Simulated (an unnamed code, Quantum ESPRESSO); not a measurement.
# Complex bands of CdF2, fluorite type, lattice constant set to 5.378 Å, part 4 of 4

How good a tunnel barrier is CdF2, fluorite type, lattice constant set to 5.378 Å?

Quantum ESPRESSO 7.5; plane-wave DFT, LDA, GBRV ultrasoft pseudopotentials; cross-check by the unnamed code with PAW datasets.

So far. Step 2 (Self-consistent run): The run needed 9 iterations to bring the estimated error under 1e-09 Ry. Step 5 (Complex bands with pwcond.x, with ikind = 1): The message: “do_cond (1): different cut-offs on left lead and scattering region”. ikind = 1 needs a scattering region, which this input doesn't give; ikind = 0 solves the crystal alone.

## (6) The same in the unnamed code

As a check, the same structure is run in the unnamed code.

Level of this step: plane-wave DFT, LDA, unnamed-code PAW (unnamed code).

Contents of input.yaml:

```yaml
crystal:
  lattice:
    - [3.8028202692, 0.0, 0.0]
    - [0.0, 3.8028202692, 0.0]
    - [0.0, 0.0, 5.378]
  atoms:
    - { symbol: Cd, position: [0.0, 0.0, 0.0] }
    - { symbol: F, position: [0.5, 0.0, 0.25] }
    - { symbol: F, position: [0.0, 0.5, 0.25] }
    - { symbol: Cd, position: [0.5, 0.5, 0.5] }
    - { symbol: F, position: [0.5, 0.0, 0.75] }
    - { symbol: F, position: [0.0, 0.5, 0.75] }
kpoints:
  mp_grid: { grid: [6, 6, 6] }
hamiltonian:
  xc: lda
scf:
  occupations: { method: fixed }
  convergence: { dr2_threshold: 1.0e-09 }
output:
  transmission:
    leads: [[0, 0]]
    kpoints: [[0, 0], [0.5, 0], [0.5, 0.5], [0.25, 0]]
    e_range: [-2.1, 9.9]
    de: 0.3
```

Started as:

```console
$ dft run input.yaml --threads 2 --pin off --max-ram 4096MiB --backend cpu --events-out ev --progress --plain --runs-dir out
```

Numbers of over 12 decimals in the logs are rounded to 6 here.

Output:

```text
Engine: dft, x86_64-unknown-linux-gnu
Pseudopotentials: kind: paw
Pseudopotential: Cd, paw, valence charge 20, recommended cutoff 420 eV (normal), Cd.paw
Pseudopotential: F, paw, valence charge 7, recommended cutoff 420 eV (normal), F.paw
Functional definition: SPW92
  exchange = slater_x
  correlation = pw_c
Crystal: 6 atoms, lattice volume = 77.774 Å³
Basis set: ecut = 420 eV, 1489 PW (Γ)
Bands: 41, of which v1, the nominal top of the filled ones, is band 34 counted from 1 (33 counted from 0)
Symmetry: 32 space group operations
Space group: Fm-3m (ITA 225), of the structure as read, at distance tolerance 4.3e-5 Å
k-points: 40 of 216
Non-local potential: Cd, projectors of the file, l = 0: 3, l = 1: 2, l = 2: 2, l = 3: 1
Non-local potential: F, projectors of the file, l = 0: 2, l = 1: 2, l = 2: 1
PAW form: soft (Blöchl's): semilocal exchange-correlation on the pseudo side does not see the compensation charge
PAW frozen core: Cd, regenerated for the run's functional, and the local potential with it (the file was generated under x = pbe(κ = 0.804, μ = 0.219515), c = pbe(β = 0.066725))
PAW frozen core: F, regenerated for the run's functional, and the local potential with it (the file was generated under x = pbe(κ = 0.804, μ = 0.219515), c = pbe(β = 0.066725))
PAW one-centre angular grid: Cd, 590 points (default); XC on 64 Gauss nodes
PAW one-centre angular grid: F, 110 points (default); XC on 64 Gauss nodes
Initial density: superposition of atomic densities (neutral atoms: chi_scale 0, normalization atom), corrected by the library's trained network
Initial wavefunctions: pseudopotential atomic-orbital guess
Functional: x = slater, c = lda
SCF iter   1: F=—  HF=-19412.739006 eV  |F-HF|=—  |Δ(HF+E_count)|=         —  Δρ=2.36e-2  dr2=3.08e-1  ethr=1.77e-3  ⟨swp⟩=4.1  Hψ=5128  notcnv=0  defer=190
preconditioner: auto → Resta (q_TF=auto, 2.668 Å⁻¹)  ε∞=4.8  [insulator: Δε(μ)=2.544 eV  Ē_g=15.629 eV  n_scr=28 (ndim 8)  ℏωp=30.4 eV  f_vac=0.135  ε∞_Penn≈4.8]
SCF iter   2: F=—  HF=-19412.648921 eV  |F-HF|=—  |Δ(HF+E_count)|=   9.01e-2  Δρ=5.60e-3  dr2=1.09e-2  ethr=4.53e-4  ⟨swp⟩=2.3  Hψ=2861  notcnv=0  defer=200
SCF iter   3: F=—  HF=-19412.646191 eV  |F-HF|=—  |Δ(HF+E_count)|=   2.73e-3  Δρ=2.48e-3  dr2=2.95e-3  ethr=1.60e-5  ⟨swp⟩=2.0  Hψ=2303  notcnv=0  defer=200
SCF iter   4: F=—  HF=-19412.645390 eV  |F-HF|=—  |Δ(HF+E_count)|=   8.01e-4  Δρ=5.68e-4  dr2=2.10e-4  ethr=4.33e-6  ⟨swp⟩=1.0  Hψ=1557  notcnv=0  defer=157
SCF iter   5: F=—  HF=-19412.645383 eV  |F-HF|=—  |Δ(HF+E_count)|=   7.20e-6  Δρ=1.58e-4  dr2=2.54e-5  ethr=3.09e-7  ⟨swp⟩=2.0  Hψ=1910  notcnv=0  defer=110
SCF iter   6: F=—  HF=-19412.645416 eV  |F-HF|=—  |Δ(HF+E_count)|=   3.34e-5  Δρ=3.34e-5  dr2=5.82e-7  ethr=3.74e-8  ⟨swp⟩=1.8  Hψ=1708  notcnv=0  defer=105
SCF iter   7: F=—  HF=-19412.645400 eV  |F-HF|=—  |Δ(HF+E_count)|=   1.62e-5  Δρ=4.72e-6  dr2=1.66e-8  ethr=8.56e-10  ⟨swp⟩=2.3  Hψ=2504  notcnv=0  defer=105
SCF iter   8: F=-19412.645400 eV  HF=-19412.645400 eV  |F-HF|=8.37e-11  |Δ(HF+E_count)|=   1.99e-8  Δρ=7.83e-7  dr2=2.59e-10  ethr=1.47e-12  ⟨swp⟩=6.7  Hψ=5847  notcnv=0
SCF 1 converged in 8 iterations: F = -19412.645400 eV  dr2 = 2.59e-10
  greatest PAW one-centre occupation: 1.000 electrons in one spin orbital (limit 2), on the Cd atom at site 3 (counted from 0), in its partial waves of l = 0
transmission: 10 of 40 steps passed
transmission: 20 of 40 steps passed
transmission: 30 of 40 steps passed
transmission: 40 of 40 steps passed
SCF converged after 8 iterations
Free energy (F): -19412.645400 eV
Harris-Foulkes:  -19412.645400 eV  (|F-HF|=8.37e-11)
Internal energy: -19412.645400 eV  (E = F + TS)
E sigma→0 (E₀):  -19412.645400 eV
Fermi energy:    6.085995 eV
--- Per-component energies (eV) ---
  E_band       = -979.688158
  E_kinetic    = 1829.066082
  E_local      = -8448.950890  (includes V_loc(G=0)·N_el)
  E_nonlocal   = 391.842400
  E_hartree    = 3725.635978
  E_xc         = -659.524026
  E_vxc        = -842.103804  (∫ρ·V_xc dr)
  E_paw        = -8650.887054  (= ΣΔE_a)
  E_vpaw       = -1360.820904  (= ΣTr[D̂ρ^β])
  E_aug_tail   = 0.008034  (compensation charges beyond the density's cutoff)
  E_ewald      = -7601.822068
  E_core_change = 1.986145  (= ΣΔE_core)
  E_smearing   = -0.000000  (= −TS)
  E_closure    = 0.000000  (closes the sum)
  Σ components = -19412.645400   (vs F -19412.645400, Δ=0.00e0)
--- Band table (eV; the first three rows and the last of 40) ---
  k-point 0: bands = [... 30 lower, 5.6176, 5.6176, 5.9956, 5.9956, 8.9166, 13.8725, 15.4862, 17.5767, ... 3 higher]
  k-point 1: bands = [... 30 lower, 5.6204, 5.6204, 5.9628, 5.9628, 9.2785, 13.3489, 15.5406, 17.9753, ... 3 higher]
  k-point 2: bands = [... 30 lower, 5.6676, 5.6676, 5.8775, 5.8775, 10.1243, 12.2932, 15.8268, 17.1285, ... 3 higher]
  k-point 39: bands = [... 30 lower, 5.4455, 5.4455, 6.0860, 6.0860, 13.9455, 13.9455, 17.1726, 17.1726, ... 3 higher]
--- Transmission ---
  basis      : 129 plane waves across, 10 finite elements along
  points     : 4, as listed
  energies   : 41 from -2.100000 to 9.900000 eV about the Fermi level, 0.300000 eV apart; the leads are filled to 1.415322 eV, and channels, transmission and decay are at 1.500000 eV
  crystal 0  : F4Cd2, at the sites [0, 0], period 5.3780 Å: whole cells are its period
    offset         : up to 0.0000 Å between an atom of the period and one for which it stands
    channels       : 0.000000e0 a spin
    conductance    : none, the energies end too early or step too widely for 300 K: set another output.transmission.e_range or a lower de, or, where they end at an eighth of basis.ecutwfc, a higher one
    slowest decay  : 0.2917 /Å at (0.0000, 0.0000)
```

Run time: 20 s. Hardware: 2 threads of Intel Xeon Platinum 8488C (Sapphire Rapids), shared host; peak memory 0.49 GiB; 27 s of CPU time.

Numbers from this step:

- free energy: -19412.6454 eV
- gap by band count: 2.831 eV
- symmetry operations: 32
- slowest decay at the grid energy nearest mid-gap: 0.2917 Å⁻¹
- peak of the smallest κ at the zone centre: 0.3094 Å⁻¹
- peak of the smallest κ at (1/2, 0): 0.6305 Å⁻¹
- peak of the smallest κ at (1/2, 1/2): 0.5689 Å⁻¹
- peak of the smallest κ at (1/4, 0): 0.4198 Å⁻¹
- valence top, on the run's zero: 6.086 eV

K across = (0, 0) in the cell's reciprocal vectors; values within 0.0025 1/Å of each other count once, columns are sorted by size at each energy, a dash where no further value was kept. Table of Im kz of the slowest decaying states by energy, zero at the highest filled level of the SCF mesh:

| energy (eV) | decay 1 (Å⁻¹) | decay 2 (Å⁻¹) | decay 3 (Å⁻¹) |
| --- | --- | --- | --- |
| -2.10 | 0.634 | 1.01 | 1.11 |
| -1.80 | 0.658 | 0.932 | 1.13 |
| -1.50 | 0.673 | 0.840 | 1.14 |
| -1.20 | 0.672 | 0.715 | 1.15 |
| -0.90 | 0.119 | 0.255 | 0.499 |
| -0.60 | 0.204 | 0.307 | 0.396 |
| -0.30 | 0.250 | 0.359 | 1.06 |
| 0.00 | 0.280 | 0.317 | 0.464 |
| 0.30 | 0.298 | 0.533 | 0.598 |
| 0.60 | 0.307 | 0.586 | 0.744 |
| 0.90 | 0.309 | 0.630 | 0.843 |
| 1.20 | 0.304 | 0.667 | 0.919 |
| 1.50 | 0.292 | 0.698 | 0.966 |
| 1.80 | 0.271 | 0.725 | 0.969 |
| 2.10 | 0.239 | 0.748 | 0.972 |
| 2.40 | 0.192 | 0.768 | 0.975 |
| 2.70 | 0.110 | 0.785 | 0.979 |
| 3.00 | 0.799 | 0.982 | 1.15 |
| 3.30 | 0.812 | 0.985 | 1.15 |
| 3.60 | 0.822 | 0.987 | 1.14 |
| 4.20 | 0.837 | 0.991 | 1.14 |
| 4.50 | 0.842 | 0.992 | 1.14 |
| 4.80 | 0.846 | 0.993 | 1.13 |
| 5.10 | 0.848 | 0.993 | 1.13 |
| 5.40 | 0.848 | 0.993 | 1.13 |
| 5.70 | 0.847 | 0.992 | 1.13 |
| 6.00 | 0.845 | 0.991 | 1.12 |
| 6.30 | 0.841 | 0.989 | 1.12 |
| 6.60 | 0.836 | 0.987 | 1.12 |
| 6.90 | 0.829 | 0.985 | 1.11 |
| 7.20 | 0.822 | 0.982 | 1.10 |
| 7.50 | 0.812 | 0.979 | 0.990 |
| 8.10 | 0.134 | 0.706 | 0.789 |
| 8.40 | 0.181 | 0.591 | 0.775 |
| 8.70 | 0.217 | 0.463 | 0.759 |
| 9.00 | 0.279 | 0.741 | 0.955 |
| 9.30 | 0.176 | 0.720 | 0.949 |
| 9.60 | 0.186 | 0.698 | 0.943 |
| 9.90 | 0.197 | 0.672 | 0.935 |

K across = (0, 0) in the cell's reciprocal vectors. Re kz of states that move upwards against energy, zero at the highest filled level of the SCF mesh:

| energy (eV) | channel 1 (Å⁻¹) | channel 2 (Å⁻¹) | channel 3 (Å⁻¹) |
| --- | --- | --- | --- |
| -2.10 | -0.439 | 0.507 | 0.507 |
| -1.50 | -0.423 | -0.423 | -0.254 |
| -0.90 | - | - | - |
| -0.30 | -0.548 | -0.548 | - |
| 0.00 | - | - | - |
| 0.30 | - | - | - |
| 0.90 | - | - | - |
| 1.20 | - | - | - |
| 1.80 | - | - | - |
| 2.40 | - | - | - |
| 3.00 | 0.130 | - | - |
| 3.60 | 0.297 | - | - |
| 4.20 | 0.421 | - | - |
| 4.80 | 0.533 | - | - |
| 5.40 | -0.529 | - | - |
| 6.00 | -0.425 | - | - |
| 6.60 | -0.321 | - | - |
| 6.90 | -0.266 | - | - |
| 7.50 | -0.139 | - | - |
| 8.10 | - | - | - |
| 8.70 | - | - | - |
| 9.30 | - | - | - |
| 9.90 | 0.457 | - | - |

K across = (1/2, 0) in the cell's reciprocal vectors; values within 0.0025 1/Å of each other count once, columns are sorted by size at each energy, a dash where no further value was kept. The Im kz of the slowest decaying states by energy, zero at the highest filled level of the SCF mesh:

| energy (eV) | decay 1 (Å⁻¹) | decay 2 (Å⁻¹) | decay 3 (Å⁻¹) |
| --- | --- | --- | --- |
| -2.10 | 0.182 | 0.373 | 1.34 |
| -1.80 | 0.105 | 0.145 | 1.36 |
| -1.20 | 0.319 | 0.660 | 1.37 |
| -0.90 | 0.367 | 0.765 | 1.37 |
| -0.30 | 0.298 | 0.364 | 0.657 |
| 0.00 | 0.420 | 0.607 | 0.823 |
| 0.30 | 0.477 | 0.739 | 0.880 |
| 0.90 | 0.547 | 0.929 | 0.953 |
| 1.20 | 0.570 | 0.980 | 1.01 |
| 1.50 | 0.589 | 1.00 | 1.08 |
| 2.10 | 0.615 | 1.04 | 1.17 |
| 2.40 | 0.623 | 1.06 | 1.19 |
| 3.00 | 0.631 | 1.08 | 1.18 |
| 3.30 | 0.630 | 1.09 | 1.17 |
| 3.60 | 0.626 | 1.10 | 1.16 |
| 4.20 | 0.608 | 1.11 | 1.12 |
| 4.50 | 0.592 | 1.10 | 1.12 |
| 4.80 | 0.571 | 1.09 | 1.12 |
| 5.40 | 0.507 | 1.05 | 1.13 |
| 5.70 | 0.457 | 1.04 | 1.13 |
| 6.30 | 0.272 | 1.01 | 1.13 |
| 6.60 | 1.00 | 1.12 | 1.26 |
| 6.90 | 1.00 | 1.12 | 1.25 |
| 7.50 | 0.267 | 1.01 | 1.12 |
| 7.80 | 0.280 | 1.02 | 1.11 |
| 8.10 | 0.264 | 1.04 | 1.11 |
| 8.70 | 0.122 | 1.08 | 1.09 |
| 9.00 | 1.09 | 1.10 | 1.11 |
| 9.60 | 1.06 | 1.07 | 1.15 |
| 9.90 | 1.04 | 1.06 | 1.17 |

K across = (1/2, 1/2) in the cell's reciprocal vectors; values within 0.0025 1/Å of each other count once, columns are sorted by size at each energy, a dash where no further value was kept. The Im kz of the slowest decaying states by energy, zero at the highest filled level of the SCF mesh:

| energy (eV) | decay 1 (Å⁻¹) | decay 2 (Å⁻¹) | decay 3 (Å⁻¹) |
| --- | --- | --- | --- |
| -2.10 | 0.572 | 0.975 | 1.27 |
| -1.80 | 0.723 | 0.916 | 1.24 |
| -1.20 | 0.728 | 1.07 | - |
| -0.90 | 0.550 | 1.11 | - |
| -0.30 | 0.329 | 1.16 | - |
| 0.00 | 0.043 | 0.124 | 1.18 |
| 0.30 | 0.248 | 0.599 | 1.21 |
| 0.90 | 0.373 | 0.886 | 1.09 |
| 1.20 | 0.414 | 0.972 | 1.07 |
| 1.50 | 0.447 | 1.04 | 1.05 |
| 2.10 | 0.497 | 1.02 | 1.15 |
| 2.40 | 0.516 | 1.01 | 1.19 |
| 3.00 | 0.544 | 0.986 | 1.26 |
| 3.30 | 0.553 | 0.975 | 1.29 |
| 3.60 | 0.561 | 0.964 | 1.32 |
| 4.20 | 0.568 | 0.940 | 1.37 |
| 4.50 | 0.569 | 0.926 | 1.39 |
| 4.80 | 0.568 | 0.911 | 1.41 |
| 5.40 | 0.558 | 0.876 | 1.39 |
| 5.70 | 0.551 | 0.855 | 1.35 |
| 6.30 | 0.528 | 0.801 | 1.28 |
| 6.60 | 0.513 | 0.764 | 1.24 |
| 6.90 | 0.496 | 0.716 | 1.20 |
| 7.50 | 0.45 | 0.529 | 1.12 |
| 7.80 | 0.421 | 1.08 | 1.29 |
| 8.10 | 0.387 | 0.509 | 1.04 |
| 8.70 | 0.294 | 0.721 | 0.954 |
| 9.00 | 0.226 | 0.758 | 0.925 |
| 9.60 | 0.709 | 0.944 | 1.20 |
| 9.90 | 0.647 | 0.972 | 1.19 |

K across = (1/4, 0) in the cell's reciprocal vectors; values within 0.0025 1/Å of each other count once, columns are sorted by size at each energy, a dash where no further value was kept. The Im kz of the slowest decaying states by energy, zero at the highest filled level of the SCF mesh:

| energy (eV) | decay 1 (Å⁻¹) | decay 2 (Å⁻¹) | decay 3 (Å⁻¹) |
| --- | --- | --- | --- |
| -2.10 | 0.390 | 0.660 | 1.21 |
| -1.80 | 0.382 | 0.444 | 1.19 |
| -1.50 | 0.288 | 0.449 | 1.07 |
| -1.20 | 0.109 | 0.386 | 0.397 |
| -0.90 | 0.257 | 0.408 | 0.473 |
| -0.60 | 0.148 | 0.311 | 0.432 |
| -0.30 | 0.242 | 0.305 | 0.462 |
| 0.00 | 0.334 | 0.458 | 0.518 |
| 0.30 | 0.366 | 0.557 | 0.624 |
| 0.60 | 0.389 | 0.623 | 0.674 |
| 0.90 | 0.406 | 0.672 | 0.714 |
| 1.20 | 0.415 | 0.710 | 0.749 |
| 1.50 | 0.420 | 0.740 | 0.778 |
| 1.80 | 0.419 | 0.765 | 0.803 |
| 2.10 | 0.412 | 0.786 | 0.825 |
| 2.40 | 0.400 | 0.803 | 0.844 |
| 2.70 | 0.382 | 0.817 | 0.860 |
| 3.00 | 0.357 | 0.830 | 0.874 |
| 3.30 | 0.322 | 0.840 | 0.886 |
| 3.60 | 0.273 | 0.848 | 0.896 |
| 4.20 | 0.0395 | 0.860 | 0.911 |
| 4.50 | 0.863 | 0.916 | 0.963 |
| 4.80 | 0.866 | 0.919 | 0.965 |
| 5.10 | 0.867 | 0.922 | 0.967 |
| 5.40 | 0.866 | 0.923 | 0.968 |
| 5.70 | 0.864 | 0.922 | 0.968 |
| 6.00 | 0.860 | 0.921 | 0.967 |
| 6.30 | 0.854 | 0.918 | 0.965 |
| 6.60 | 0.845 | 0.914 | 0.963 |
| 6.90 | 0.832 | 0.909 | 0.960 |
| 7.20 | 0.811 | 0.903 | 0.957 |
| 7.50 | 0.778 | 0.895 | 0.953 |
| 8.10 | 0.249 | 0.615 | 0.876 |
| 8.40 | 0.414 | 0.865 | 0.938 |
| 8.70 | 0.374 | 0.852 | 0.932 |
| 9.00 | 0.314 | 0.837 | 0.909 |
| 9.30 | 0.226 | 0.821 | 0.888 |
| 9.60 | 0.802 | 0.869 | 0.912 |
| 9.90 | 0.782 | 0.852 | 0.905 |

## (7) Worked from the printed numbers

T falls as exp(−2κd). With κ = 0.292 1/Å, 10 Å of barrier pass exp(−2 × 0.292 × 10) = 0.0029 of that channel, interfaces aside.

## (8) Summary of results

```
gap on the SCF mesh                                                  : 2.78 eV
smallest κ at mid-gap among the four k points, at the zone centre    : 0.292 Å⁻¹
peak of the smallest κ in the stop band at the zone centre           : 0.306 Å⁻¹
peak of the smallest κ in the stop band at (1/2, 0)                  : 0.631 Å⁻¹
peak of the smallest κ in the stop band at (1/2, 1/2)                : 0.565 Å⁻¹
peak of the smallest κ in the stop band at (1/4, 0)                  : 0.418 Å⁻¹
energy of the peak at the zone centre, over the highest filled level : 0.90 eV
peak at the zone centre by unnamed                                   : 0.309 Å⁻¹
```

In words: With a gap of 2.78 eV on the mesh, the smallest κ at mid-gap among the four k points, at the zone centre is 0.292 Å⁻¹ (LDA, GBRV ultrasoft). For a barrier with the Fermi level at mid-gap the slowest state found, at the zone centre, loses a factor of ten in probability every 3.9 Å or so. Stop bands away from the zone centre are mostly wider than the gap, so their peaks can lie above the conduction bottom. At the zone centre pwcond's peak is 0.306 and the unnamed code's 0.309 1/Å, 1 % apart. The cell is the a/√2 one, turned by 45°, with two primitive cells, so X along [001] folds onto kz = 0. A semilocal gap is too small, often by a third to a half and by more in narrow-gap crystals, so real barriers decay faster. Spin-orbit coupling is left out; depending on the atoms that carry the levels of interest, it can split and shift them by tens to hundreds of meV.

[Logs are printed without paths, hosts, clocks, repeated set-up lines and the standing remarks that a program may print on its own settings, such as how far it seeks lower states.]

[Hosts, paths, dates, database ids (printed as entryN), source tags and the programs' standing remarks are cut or masked in the printed files.]

[Maps of the electrostatic potential energy from the unnamed code leave out the sawtooth potential of an applied field or a dipole correction, so their vacuum need not be flat; planar profiles and work functions include it.]
